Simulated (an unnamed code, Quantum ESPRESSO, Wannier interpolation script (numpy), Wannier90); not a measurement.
# Berry curvature and Hall response of free-standing triangular Ni monolayer, spacing 2.356 A, part 3 of 3

How large a transverse current does the Berry curvature of free-standing triangular Ni monolayer, spacing 2.356 A drive, and how does it follow the filling?

Quantum ESPRESSO and Wannier90; PBE, plane waves, spinors with spin–orbit coupling; Wannier interpolation.

So far. Step 2 (The state with spin–orbit coupling): The run ends ferromagnetic, in the typed pattern.

## Step 9: Interpolation on dense meshes

Level of this step: Wannier interpolation of PBE plane-wave DFT on spinors with spin-orbit coupling, PseudoDojo norm-conserving fully relativistic potentials; rigid bands, intrinsic parts; majority spin along the axis (Wannier interpolation script (numpy)).

The Berry curvature peaks sharply where spin–orbit coupling splits states near the Fermi energy, so the sum is repeated on finer meshes, and a temperature smooths the occupation step.

A script takes Wannier90's subspace and gauge as they are, with no iterations of its own, and reads the exact spin matrices. Pairs of states closer than 0.02 eV are damped in the spin and orbital sums (the key broadening serves the optics alone). Meshes are rounded to multiples of the Wannier mesh, and the results are averaged over the point group, which imposes its zeros and equalities. The key l_leaves_out drops the listed p shells from the orbital operator. The cell holds 14.0 Å along the normal, vacuum included. Logs give S/cm of that cell; tables and results give the sheet's conductance, and components with a current or field along the normal have no meaning. The axis is that of the majority spin, which the programs print as a positive magnetization.

File berry.in:

```
seed = w
model = wannier90
reduce_mesh = true
fermi_energy = -1.51264
temperature = 200
threads = 2
electrons = 10
moments = 0.000 -0.000 0.801
meshes = 77 77 1  168 168 1  259 259 1
outer_window = -7.85 35.11
frozen_window = -7.85 1.49
l_leaves_out = 2  # p shells of the metals
broadening = 0.05
plane = -0.5 -0.5 -0.0  1 0 0  0 1 0
plane_points = 61
node_window = 0.2
node_mesh = 14
```

Run with:

```console
> python berry.py berry.in
```

Output:

```text
Wannier interpolation of Berry-phase quantities

 bands 81, functions 18, k-points 49 (7 7 1), neighbours 8
 states in the outer window: 52 to 80; frozen: 10 to 14
 subspace: Omega_I = 11.9455 A^2 [...]; least singular value of the projections 2.23e-01; [...]; share on the trial orbitals 0.9663
 total spread 15.9030 A^2
   n      centre (A)                     spread (A^2)
   1   -0.0078   -0.0027    7.7558     1.0712
   2    0.0189   -0.0012    6.2319     1.0806
   3   -0.0068    0.0060    6.2425     1.0724
   4    0.0172    0.0009    7.7686     1.0829
   5    0.5796   -0.0364    7.0021     1.3004
   6   -0.5946   -0.0063    6.9981     1.3283
[...]
sums are averaged over 24 operations of the point group (12 with time reversal)
 Fermi level of the model for 10 electrons at 200 K: -1.4941 eV (+19 meV from the typed one)
 model ready after 1 s

 anomalous Hall conductivity at the Fermi level (S/cm)
   mesh            T = 0: yz          zx          xy    |  T: yz          zx          xy       seconds   points summed
   77   77    1          0.0         0.0       -62.2  |         0.0         0.0       -56.8       1.4      5929
  168  168    1          0.0         0.0       -94.2  |         0.0         0.0       -64.2       0.7      2989
  259  259    1          0.0         0.0       -98.9  |         0.0         0.0       -62.5       1.5      6517
 mesh 77 77 1: spin Hall z:xy x:yz y:zx      50.1       1.3       1.9; orbital     563.2    -131.1    -176.3; Nernst   0.000   0.000  -0.068
 mesh 168 168 1: spin Hall z:xy x:yz y:zx      49.8       1.3       1.8; orbital     564.7    -131.2    -181.1; Nernst   0.000   0.000  -0.071
 mesh 259 259 1: spin Hall z:xy x:yz y:zx      49.1       1.3       1.9; orbital     564.4    -131.2    -181.2; Nernst   0.000   0.000  -0.077
 largest part removed by the averaging on the shifted mesh 77 77 1 (noise of model and mesh): ahc 0, shc 5, ohc 8

 at the Fermi level, T = 200 K: states below 10.000, density of states 1.751 /eV a cell
 anomalous Nernst conductivity yz zx xy (A/(m K)):     0.000     0.000    -0.077
 plasma energies xx yy zz (eV):    3.672    3.672    0.000
 spin moment of the model (muB):    0.000    0.000    0.796
 orbital moment about the atoms (muB):   0.0000   0.0000   0.0615
 spin Hall conductivity ((hbar/e) S/cm); rows current, columns field
   x         0.0        0.0        0.0
             0.0        0.0        1.3
             0.0       -1.9        0.0
   y         0.0        0.0       -1.3
             0.0        0.0        0.0
             1.9        0.0        0.0
   z         0.0       49.1        0.0
           -49.1        0.0        0.0
             0.0        0.0        0.0
 orbital (atom-centred) Hall conductivity ((hbar/e) S/cm); rows current, columns field
   x         0.0        0.0        0.0
             0.0        0.0     -131.2
             0.0      181.2        0.0
   y         0.0        0.0      131.2
             0.0        0.0        0.0
          -181.2        0.0        0.0
   z         0.0      564.4        0.0
          -564.4        0.0        0.0
             0.0        0.0        0.0
[...]
curvature map on 61 x 61 points: largest |Omega| x y z (A^2)        0.0        0.0       41.3

 touching points of neighbouring bands within 0.2 eV: 9 found (0 s; the search isn't exhaustive)
    k (fractional)              lower band  E-EF (eV)  Chern number
   0.3970  -0.0300   0.0000        9       0.097 line or unresolved
  -0.0487   0.4200   0.0000        9       0.067 line or unresolved
   0.0511   0.3720   0.0000        9       0.062 line or unresolved
   0.3722   0.0507   0.0000        9       0.062 line or unresolved
  -0.3096  -0.0287   0.0000       11       0.159 line or unresolved
  -0.0985  -0.2280   0.0000       11       0.136 line or unresolved
   0.3716  -0.4204   0.0000        9       0.066 line or unresolved
  -0.4010   0.3676   0.0000        9       0.092 line or unresolved
   0.3735  -0.3737   0.0000       10       0.192 line or unresolved

 done after 6 s
```

Elapsed: 6.5 s, on 2 threads of Arm Neoverse V2, shared host; peak memory 0.25 GiB.

The model follows the run's bands within 1.5 eV of the Fermi energy to 27 meV r.m.s. and 216 meV at worst, inside the 50 and 400 meV that were set as limits.

On the meshes from coarse to fine the Hall conductance at 200 K reads -0.205, -0.232 and -0.226 e²/h. The last step changes it by about 3 %.

On the meshes from coarse to fine the spin Hall component z:xy at 200 K reads 0.181, 0.180 and 0.177 (hbar/e) e²/h. The last step changes it by about 1 %, so at the Fermi energy the sum has settled for this model.

T = 200 K, mesh [259, 259, 1]. The anomalous Hall conductivity, xy by shift of the Fermi energy, zero at the neutral filling:

| shift of the Fermi energy (eV) | anomalous Hall conductivity, xy (e²/h) |
| --- | --- |
| -1.50 | -1.20 |
| -1.35 | -0.842 |
| -1.20 | -0.8 |
| -1.05 | -2.15 |
| -0.95 | -0.885 |
| -0.80 | -1.22 |
| -0.65 | -0.565 |
| -0.50 | -0.411 |
| -0.35 | 0.223 |
| -0.20 | 0.433 |
| -0.05 | -0.066 |
| 0.00 | -0.226 |
| 0.05 | 0.136 |
| 0.20 | 0.844 |
| 0.35 | 1.55 |
| 0.50 | 1.28 |
| 0.65 | 0.43 |
| 0.80 | 0.317 |
| 0.95 | 0.219 |
| 1.05 | 0.174 |
| 1.20 | 0.127 |
| 1.35 | 0.094 |
| 1.50 | 0.07 |

T = 200 K, mesh [259, 259, 1]. Spin Hall conductivity, z:xy against shift of the Fermi energy, zero at the neutral filling:

| shift of the Fermi energy (eV) | spin Hall conductivity, z:xy ((hbar/e) e²/h) |
| --- | --- |
| -1.50 | -0.153 |
| -1.35 | -0.056 |
| -1.20 | -0.271 |
| -1.05 | 0.025 |
| -0.95 | 0.508 |
| -0.80 | 0.965 |
| -0.65 | 0.92 |
| -0.50 | 0.476 |
| -0.35 | 0.499 |
| -0.20 | 0.461 |
| -0.05 | 0.227 |
| 0.00 | 0.177 |
| 0.05 | -0.006 |
| 0.20 | 0.182 |
| 0.35 | 0.818 |
| 0.50 | 0.697 |
| 0.65 | 0.285 |
| 0.80 | 0.223 |
| 0.95 | 0.17 |
| 1.05 | 0.144 |
| 1.20 | 0.115 |
| 1.35 | 0.093 |
| 1.50 | 0.076 |

Sign(Ω) log10(1 + |Ω|/Å²), Ω along z of the filled states over k along [1.0, 0.0, 0.0] and k along [0.0, 1.0, 0.0].

Values, 12 rows by 16 columns, each cell a mean:
```
 0.08 -0.01 -0.01  0.00 -0.01  0.00 -0.01  0.15  0.11 -0.11  0.00  0.00  0.00  0.00 -0.04  0.00
-0.03  0.12 -0.11  0.16  0.45  0.47  0.25 -0.03  0.18 -0.01  0.00  0.00  0.00  0.00  0.00 -0.01
 0.00  0.02  0.05  0.02  0.03  0.04  0.01 -0.09 -0.23  0.13  0.00  0.00  0.00  0.00  0.00  0.00
 0.01  0.06  0.59  0.01 -0.02 -0.05 -0.06 -0.04 -0.02  0.11  0.46  0.06  0.00  0.00  0.00  0.00
-0.01  0.02  0.53  0.01 -0.03 -0.11 -0.26 -0.29 -0.14 -0.04  0.04  0.42  0.13 -0.01 -0.05 -0.06
 0.08  0.22 -0.27 -0.03 -0.02 -0.12 -0.40 -0.13 -0.27 -0.23 -0.05 -0.01  0.03 -0.08  0.03  0.05
 0.07  0.18 -0.11 -0.11  0.00 -0.05 -0.24 -0.28 -0.14 -0.40 -0.13 -0.03  0.01 -0.09  0.09  0.04
-0.06 -0.04  0.00  0.12  0.41  0.04 -0.04 -0.14 -0.28 -0.25 -0.12 -0.04  0.01  0.56  0.04 -0.01
 0.00  0.00  0.00  0.00  0.05  0.46  0.14 -0.01 -0.03 -0.03 -0.03 -0.01  0.01  0.57  0.05  0.00
 0.00  0.00  0.00  0.00  0.00  0.01  0.17 -0.09 -0.02  0.02  0.04  0.01 -0.11 -0.12  0.02  0.00
-0.01  0.00  0.00  0.00  0.00  0.00 -0.05  0.02 -0.08  0.26  0.47  0.44  0.08 -0.15  0.28  0.01
-0.01 -0.05  0.00  0.00  0.00  0.00 -0.10  0.09  0.05 -0.05  0.00  0.01  0.00  0.00  0.10  0.11
```
Columns: k along [1.0, 0.0, 0.0] from -0.5 to 0.5; rows upwards: k along [0.0, 1.0, 0.0] from -0.5 to 0.5.

## Step 10: Size in conductance quanta

The log gives -62.5 S/cm for a cell 14.00 Å high. A sheet's conductance is that value times the height: -62.5 S/cm × 14.00×10⁻⁸ cm = -0.875×10⁻⁵ S. One quantum is e²/h = 3.874×10⁻⁵ S, so the sheet carries -0.226 e²/h, whatever the vacuum.

## Step 11: Summary of results

| Item | Value |
| --- | --- |
| state | ferromagnetic |
| anomalous Hall conductivity at 200 K, σ_xy | -0.226 e²/h |
| anomalous Nernst conductivity at 200 K | -0.11 nA/K, in doubt |
| spin Hall conductivity z:xy (spin:current,field) at 200 K | 0.177 (hbar/e) e²/h |
| Wannier functions | 18, miss along the path 27 meV r.m.s. near the Fermi energy |

What this shows: At 200 K the intrinsic Hall conductivity of the sheet is -0.226 e²/h. The spin Hall conductivity z:xy is 0.177 (hbar/e) e²/h. In doubt: the Nernst value (on a common mesh the model from a second program gives 0.154 against -0.107 for one component). A shift of the Fermi energy by ±0.1 eV moves the largest component between -0.226 and 1.23 e²/h, so doping, disorder or another functional can change it much. The curvature on the map reaches about 41 Å². In the results only the spin Hall component with the spin along the moments is given; where spin–orbit splittings are small, it also hangs on the damping of close pairs (0.02 eV here). Only the intrinsic part is computed; wherever there are carriers, scattering adds side-jump and skew parts of either sign. The typed magnetic state was kept; it was not shown to be the lowest, and a real sample may order otherwise. The atoms were not relaxed.

[Logs and program files are shortened in this print: banners, set-up blocks, solver, clock and traceback lines can be left out without a mark of their own.]

[Logs are printed without paths, hosts, clocks, repeated set-up lines and the standing remarks that a program may print on its own settings, such as how far it seeks lower states.]

[Hosts, paths, dates, database ids (printed as entryN), source tags and the programs' standing remarks are cut or masked in the printed files.]

[Where a cell is said to come from a database of computed structures, the database is the Materials Project.]

[Lattice constants of own cells that a recipe calls measured were typed without a cited source.]

[This study's Quantum ESPRESSO runs used version 7.5.]
